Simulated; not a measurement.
# Slab bands of 1T-BiTeBr, 4 layers, part 2 of 4

Aim: the slab bands of 1T-BiTeBr, 4 layers, with their weight on the outer layers.

Plane-wave DFT, PBE-D3(BJ), built-in PAW (the session's first sound run).

So far. Step 2 (Relaxation): The lattice constant a goes from 4.296 to 4.281 Å.

## Step 3: Bands and layer weights

This step: plane-wave DFT, PBE, built-in PAW.

Projections on the atoms tell how each level spreads over the atomic layers. In a slab this thin or layered, weight on the outer layers doesn't make a level a surface state.

The cell differs from the one that the last finished run ended in (c 75.393 → 40.194 Å).

Input file input.yaml:

```yaml
crystal:
  lattice:
    - [4.2809167756, 0.0, 0.0]
    - [-2.1404583878, 3.7073826791, 0.0]
    - [0.0, 0.0, 40.1938841733]
  atoms:
    - { symbol: Br, position: [0.6666666667, 0.3333333333, 0.2114749588] }
    - { symbol: Bi, position: [0.0, 0.0, 0.257207367] }
    - { symbol: Te, position: [0.3333333333, 0.6666666667, 0.301055158] }
    - { symbol: Br, position: [0.6666666667, 0.3333333333, 0.3741017418] }
    - { symbol: Bi, position: [0.0, 0.0, 0.4199578238] }
    - { symbol: Te, position: [0.3333333333, 0.6666666667, 0.4636453021] }
    - { symbol: Br, position: [0.6666666667, 0.3333333333, 0.5364064899] }
    - { symbol: Bi, position: [0.0, 0.0, 0.5822482961] }
    - { symbol: Te, position: [0.3333333333, 0.6666666667, 0.6259334168] }
    - { symbol: Br, position: [0.6666666667, 0.3333333333, 0.69911892] }
    - { symbol: Bi, position: [0.0, 0.0, 0.7448017103] }
    - { symbol: Te, position: [0.3333333333, 0.6666666667, 0.7885250412] }
kpoints:
  mp_grid: { grid: [12, 12, 1] }
  band_path:
    path: [[0, 0, 0], [0.5, 0, 0], [0.33333333, 0.33333333, 0], [0, 0, 0]]
    npoints: 24
hamiltonian:
  xc: pbe
scf:
  occupations: { method: fermi_dirac, width: 0.05 }
  convergence: { dr2_threshold: 1.0e-09 }
efield:
  axis: 3
  dipole_correction: true
  ramp_position: 0.97
  ramp_width: 0.06
output:
  fatbands: true
  dos: { projected: true, e_range: [-8, 5] }
  write_potential: true
  write_density: true
  volumetric_format: npy
  elf: true
```

The run is started by

```
dft run input.yaml --threads 4 --pin off --max-ram 12288MiB --backend cpu --events-out ev --progress --plain --runs-dir out
```

Numbers of over 12 decimals in the logs are rounded to 6 here.

What it wrote:

```text
[...]
Crystal: 12 atoms, lattice volume = 637.917 Å³
Basis set: ecut = 420 eV, 12393 PW (Γ)
Bands: 92, of which v1, the nominal top of the filled ones, is band 76 counted from 1 (75 counted from 0)
Symmetry: 6 space group operations
[...]
k-points: 19 of 144 (time reversal used)
[...]
SCF iter   1: F=—  HF=-88644.600602 eV  |F-HF|=—  |Δ(HF+E_count)|=         —  Δρ=1.66e-3  dr2=1.82e-1  ethr=1.77e-3  p=0.204 e·Å  D=5.80e-2 V/Å  ΔV_dip=-2.33 eV  dr2_dipole=5.77e-3  V_vac-E_F(+/−)=4.05/6.38 eV  ⟨swp⟩=10.2  Hψ=8460  notcnv=0  defer=28
efield: sawtooth ramp at fractional position 0.9700 (set: `efield.ramp_position`, or a place that a band, a saddle search or an elastic batch's reference lends), width 0.0600; the density the first Hamiltonian is built on has a dipole p = 0.204 e·Å; the dipole correction subtracts the counter field D = 5.80e-2 V/Å, which shifts the + side's vacuum level by -2.33 eV against the − side's; the planar-averaged density in the ramp window peaks in size at 1.1e-5 e/Å³
[...]
SCF iter   2: F=—  HF=-88644.593141 eV  |F-HF|=—  |Δ(HF+E_count)|=   7.46e-3  Δρ=1.62e-3  dr2=2.64e-1  ethr=1.20e-4  p=0.234 e·Å  D=6.64e-2 V/Å  ΔV_dip=-2.67 eV  dr2_dipole=7.73e-2  V_vac-E_F(+/−)=3.70/6.37 eV  ⟨swp⟩=2.9  Hψ=2609  notcnv=0  defer=123
[...]
SCF iter  16: F=-88644.578851 eV  HF=-88644.578851 eV  |F-HF|=1.46e-10  |Δ(HF+E_count)|=  1.16e-10  Δρ=1.48e-7  dr2=1.21e-10  ethr=1.00e-12  p=0.227 e·Å  D=6.43e-2 V/Å  ΔV_dip=-2.58 eV  dr2_dipole=1.44e-11  V_vac-E_F(+/−)=3.79/6.37 eV  ⟨swp⟩=11.7  Hψ=6600  notcnv=0
SCF 1 converged in 16 iterations: F = -88644.578851 eV  dr2 = 1.21e-10
[...]
NSCF: frozen V_eff on 73 k-points
efield: sawtooth ramp at fractional position 0.9700 (kept from the solve that this one continues, or follows in the run), width 0.0600; the density the first Hamiltonian is built on has a dipole p = 0.227 e·Å; the dipole correction subtracts the counter field D = 6.43e-2 V/Å, which shifts the + side's vacuum level by -2.58 eV against the − side's; the planar-averaged density in the ramp window peaks in size at 4.0e-6 e/Å³
[...]
SCF converged after 16 iterations
Free energy (F): -88644.578851 eV
[...]
Internal energy: -88644.573743 eV  (E = F + TS)
E sigma→0 (E₀):  -88644.576297 eV
Entropy (-TS):   -0.005108 eV (-0.426 meV/atom)
Fermi energy:    2.824973 eV
Dipole field:    D = 0.064262 V/Å  (p = 0.226547 e·Å, saw-weighted, corrected)
Work function:   Φ+ = 3.7866 eV   Φ− = 6.3696 eV
Levels:          The Fermi level and band energies are counted from a zero that moves with the ramp; work functions are not
[...]
--- Band table (eV; the first three rows and the last of 19) ---
  k-point 0: bands = [... 72 lower, 1.8923, 2.4550, 2.4550, 2.5429, 2.6783, 3.3035, 3.5126, 3.5126, ... 12 higher]
  k-point 1: bands = [... 72 lower, 1.9347, 2.2425, 2.3988, 2.6802, 2.9584, 3.4775, 3.6209, 3.6246, ... 12 higher]
  k-point 2: bands = [... 72 lower, 1.7964, 2.0623, 2.2699, 2.6585, 3.1224, 3.7771, 3.8805, 3.9914, ... 12 higher]
  k-point 18: bands = [... 72 lower, 1.4633, 1.5395, 1.7855, 2.2474, 3.7221, 4.5087, 4.6152, 4.8840, ... 12 higher]
```

The job ended after 4.8 min (4 threads of Arm Neoverse V1, shared host; peak memory 3.2 GiB; 19 min of CPU time).

In the SCF lines HF is the Harris–Foulkes energy and dr2 the Hartree energy of the density residual, in eV; the loop may stop once dr2 is under the threshold and the program's other checks hold. Hψ counts applications of the Hamiltonian.

This step gave:

```yaml
energy_at_zero_smearing: -88644.5763 eV
work_function_upper_face: 3.787 eV
work_function_lower_face: 6.370 eV
dipole_along_the_normal: 0.2265 e·Å
step_between_the_vacuum_levels: -2.583 eV
```

The density of states has structure finer than the step of the table below, so its rows give means over 0.25 eV, whole bins alone (the curve runs from -8 to 2 eV). Peaks (eV: height): -3.600: 16.9, -3.310: 18.2, -3.050: 14.4, -2.750: 17.3, -2.590: 17.7, -2.270: 14.0, -2.140: 19.6.

Density of states against energy, zero at the Fermi level; means over each step:

```
energy (eV)  density of states (states/eV a cell)
      -6.00                                     0
      -5.75                                  1.49
      -5.50                                  3.00
      -5.25                                  2.77
      -5.00                                  4.94
      -4.75                                  5.53
      -4.50                                  8.45
      -4.25                                  8.64
      -4.00                                  8.93
      -3.75                                  10.9
      -3.50                                  10.7
      -3.25                                  13.5
      -3.00                                  11.5
      -2.75                                  12.3
      -2.50                                  13.6
      -2.25                                  12.7
      -2.00                                  12.5
      -1.75                                  10.4
      -1.50                                  8.58
      -1.25                                  7.81
      -1.00                                  9.54
      -0.75                                  5.24
      -0.50                                  5.11
      -0.25                                  2.47
       0.00                                 0.297
       0.25                                 0.680
       0.50                                  2.17
       0.75                                  3.34
       1.00                                  5.46
       1.25                                  6.46
       1.50                                  7.33
       1.75                                  10.6
```

Projected DOS per atom over height of the atomic layer and energy from the Fermi level. Layers: Br Bi Te Br Bi Te Br Bi Te Br Bi Te from below.

Values in states/eV, 22 rows by 12 columns, each cell a mean:
```
0.04 0.22 0.06 0.24 1.34 0.59 0.34 2.02 1.05 0.42 2.08 1.26
0.00 0.02 0.01 0.06 0.34 0.11 0.26 1.51 0.71 0.31 1.82 1.00
0.00 0.00 0.00 0.01 0.04 0.01 0.10 0.52 0.19 0.36 2.07 0.98
0.00 0.00 0.00 0.00 0.00 0.00 0.02 0.10 0.02 0.15 0.88 0.36
0.20 0.18 0.54 0.03 0.01 0.03 0.00 0.01 0.00 0.01 0.08 0.03
1.09 0.62 2.05 0.19 0.07 0.27 0.01 0.00 0.01 0.00 0.00 0.00
1.87 0.42 2.50 0.87 0.45 1.56 0.11 0.03 0.12 0.00 0.00 0.00
1.33 0.13 1.18 1.23 0.59 2.16 0.61 0.34 1.11 0.06 0.01 0.07
1.73 0.31 0.42 1.44 0.39 1.88 1.26 0.57 2.13 0.36 0.16 0.55
1.88 0.71 0.46 1.19 0.19 0.67 1.33 0.47 2.04 1.07 0.56 1.94
1.90 1.06 0.71 1.66 0.44 0.45 1.09 0.21 1.02 1.27 0.50 2.19
0.94 0.78 0.60 2.22 0.93 0.61 1.70 0.37 0.51 1.67 0.31 2.09
0.73 0.84 0.68 1.48 0.87 0.60 2.06 0.80 0.54 1.10 0.25 0.36
0.06 0.09 0.12 0.89 0.73 0.58 1.80 0.92 0.61 1.81 0.64 0.41
0.01 0.02 0.04 0.49 0.50 0.39 0.97 0.71 0.55 2.14 0.99 0.63
0.00 0.00 0.00 0.02 0.03 0.06 0.75 0.74 0.55 1.20 0.81 0.49
0.00 0.00 0.00 0.00 0.00 0.00 0.02 0.04 0.08 0.90 0.82 0.52
0.00 0.00 0.00 0.00 0.00 0.00 0.00 0.01 0.01 0.11 0.11 0.06
0.00 0.00 0.00 0.00 0.00 0.00 0.00 0.00 0.00 0.00 0.00 0.00
0.00 0.00 0.00 0.00 0.00 0.00 0.00 0.00 0.00 0.00 0.00 0.00
0.00 0.00 0.00 0.00 0.00 0.00 0.00 0.00 0.00 0.00 0.00 0.00
0.00 0.00 0.00 0.00 0.00 0.00 0.00 0.00 0.00 0.00 0.00 0.00
```
Columns: height of the atomic layer (Å) from 8.5 to 31.7 (not evenly spaced); rows upwards: energy from the Fermi level (eV) from -7.96 to 1.95.

Shares of the projected weight; 12 atomic layers. The electronic bands at the labelled points (eV, zero at the Fermi level):

```
  point  band 73  band 74  band 75  band 76  band 77  band 78  band 79  band 80
      Γ    -0.93    -0.37    -0.37    -0.28    -0.15     0.48     0.69     0.69
halfway    -1.15    -0.98    -0.70    -0.36     0.35     1.07     1.31     1.63
      M    -1.54    -1.27    -0.92    -0.82     0.61     1.27     1.54     1.56
halfway    -1.46    -1.24    -0.99    -0.63     1.14     1.31     1.68     1.92
      K    -1.36    -1.29    -1.04    -0.58     0.90     1.68     1.79     2.06
halfway    -1.17    -0.97    -0.86    -0.26     0.88     1.03     1.49     1.63
      Γ    -0.93    -0.37    -0.37    -0.28    -0.15     0.48     0.69     0.69
```

Of the projections kept (top two layers, bottom two layers, interior), the largest for each band there; the rest of the weight can lie on other orbitals:

```
point                 band 73        band 74        band 75                 band 76              band 77        band 78              band 79              band 80
    Γ           interior 0.94  interior 0.73  interior 0.73           interior 0.75  top two layers 0.75  interior 0.96  top two layers 0.93  top two layers 0.93
    M           interior 0.90  interior 0.53  interior 0.54           interior 0.64  top two layers 0.79  interior 0.92  top two layers 0.70  top two layers 0.86
    K  bottom two layers 0.51  interior 0.95  interior 0.62  bottom two layers 0.53  top two layers 0.72  interior 0.89  top two layers 0.77  top two layers 0.84
    Γ           interior 0.94  interior 0.73  interior 0.73           interior 0.75  top two layers 0.75  interior 0.96  top two layers 0.93  top two layers 0.93
```

Surface states, by row:

```
point  level (eV from the Fermi level)  share on the top two layers  share on the bottom two layers
    Γ                           -2.407                       0.8601                        0.001333
    Γ                           -2.132                        0.936                               0
    Γ                           -2.132                        0.936                               0
    Γ                           -1.816                     0.002197                          0.8686
    Γ                            -1.65                            0                           0.985
    Γ                            -1.65                            0                           0.985
    Γ                          -0.1467                       0.7496                         0.01155
    Γ                           0.6876                       0.9341                               0
    Γ                           0.6876                       0.9341                               0
    Γ                            1.607                      1.05e-6                          0.7129
    K                           0.8971                       0.7232                         3.88e-4
    K                             1.79                       0.7713                         2.26e-4
    M                            -2.64                      0.03094                          0.6514
    M                           -2.526                      1.16e-4                          0.8304
    M                           0.6099                       0.7871                         2.35e-4
    M                             1.54                       0.6965                        0.001088
    M                            1.558                       0.8609                         9.31e-6
```

Valence density in the ca plane at fractional y = 0.000, with atoms of Bi within 0.2 Å of it. It is the smooth field of the valence electrons, not physical close to the nuclei.

Ten steps, logarithmic in the rise over the least value, from '0' (0.0 e/Å³) to '9' (7.2 e/Å³), each cell a mean:
```
00000000000000013689985210000000013689985210
00000000000000012467763211000000012467764211
00000000000001112234433221100001112234433221
00000000000011222222222222210011222222222222
00000000000012332111122333211112332111122333
00000000000012332111122333211112332111122333
00000000000012222111122232211112222111122232
00000000000001122223332222110011122223332222
00000000000000112356643221100000112356643221
00000000000000012579874211000000013579874211
00000000000000013689985210000000013689985310
```
Columns run along c (16.0 Å, from fractional 0.08 to 0.48 of the cell), rows up along a (4.3 Å). Atoms in or near the plane, at fractional coordinates: Bi at (0.26, 0.00), Bi at (0.42, 0.00).

Electrostatic potential energy in the ca plane at fractional y = 0.000, with atoms of Bi within 0.2 Å of it. With pseudopotentials it is smooth inside the atoms' cores, unlike the true potential.

Ten even steps from '0' (-71 eV) to '9' (8 eV), each cell a mean:
```
99999999999999998610016899999999998610016899
99999999999999999752258999999999999752258999
99999999999999999987789999999999999987789999
99999999999999999999999999999999999999999999
99999999999999999999999999999999999999999999
99999999999999999999999989999999999999999989
99999999999999999999999999999999999999999999
99999999999999999988899999999999999988899999
99999999999999999875578999999999999875578999
99999999999999998720037999999999998620037899
99999999999999998500016899999999998500016899
```
Columns run along c (16.0 Å, from fractional 0.08 to 0.48 of the cell; values clipped at the 3rd and 97th percentile), rows up along a (4.3 Å). Atoms in or near the plane, at fractional coordinates: Bi at (0.26, 0.00), Bi at (0.42, 0.00).

ELF in the ca plane at fractional y = 0.000, with atoms of Bi within 0.2 Å of it. It is the smooth field of the valence electrons, not physical close to the nuclei.

Values, 6 rows by 16 columns, each cell a mean:
```
0.00 0.00 0.00 0.00 0.02 0.13 0.39 0.28 0.27 0.09 0.01 0.03 0.30 0.30 0.34 0.17
0.00 0.00 0.00 0.04 0.27 0.33 0.27 0.35 0.44 0.42 0.07 0.29 0.25 0.33 0.37 0.48
0.00 0.00 0.01 0.13 0.57 0.71 0.24 0.22 0.59 0.63 0.14 0.61 0.54 0.12 0.42 0.64
0.00 0.00 0.00 0.11 0.52 0.65 0.22 0.24 0.58 0.61 0.12 0.56 0.46 0.15 0.41 0.63
0.00 0.00 0.00 0.02 0.16 0.21 0.33 0.38 0.37 0.31 0.05 0.18 0.23 0.39 0.36 0.38
0.00 0.00 0.00 0.00 0.01 0.14 0.37 0.25 0.27 0.06 0.01 0.02 0.34 0.27 0.32 0.14
```
Columns run along c (16.0 Å, from fractional 0.08 to 0.48 of the cell), rows up along a (4.3 Å). Atoms in or near the plane, at fractional coordinates: Bi at (0.26, 0.00), Bi at (0.42, 0.00).

The work function of the upper face is 3.79 eV.

[end of part 2 of 4]

[Logs are printed without paths, hosts, clocks, repeated set-up lines and the standing remarks that a program may print on its own settings, such as how far it seeks lower states.]

[Hosts, paths, dates, database ids (printed as entryN), source tags and the programs' standing remarks are cut or masked in the printed files.]

[Maps of the electrostatic potential energy from the program leave out the sawtooth potential of an applied field or a dipole correction, so their vacuum need not be flat; planar profiles and work functions include it.]
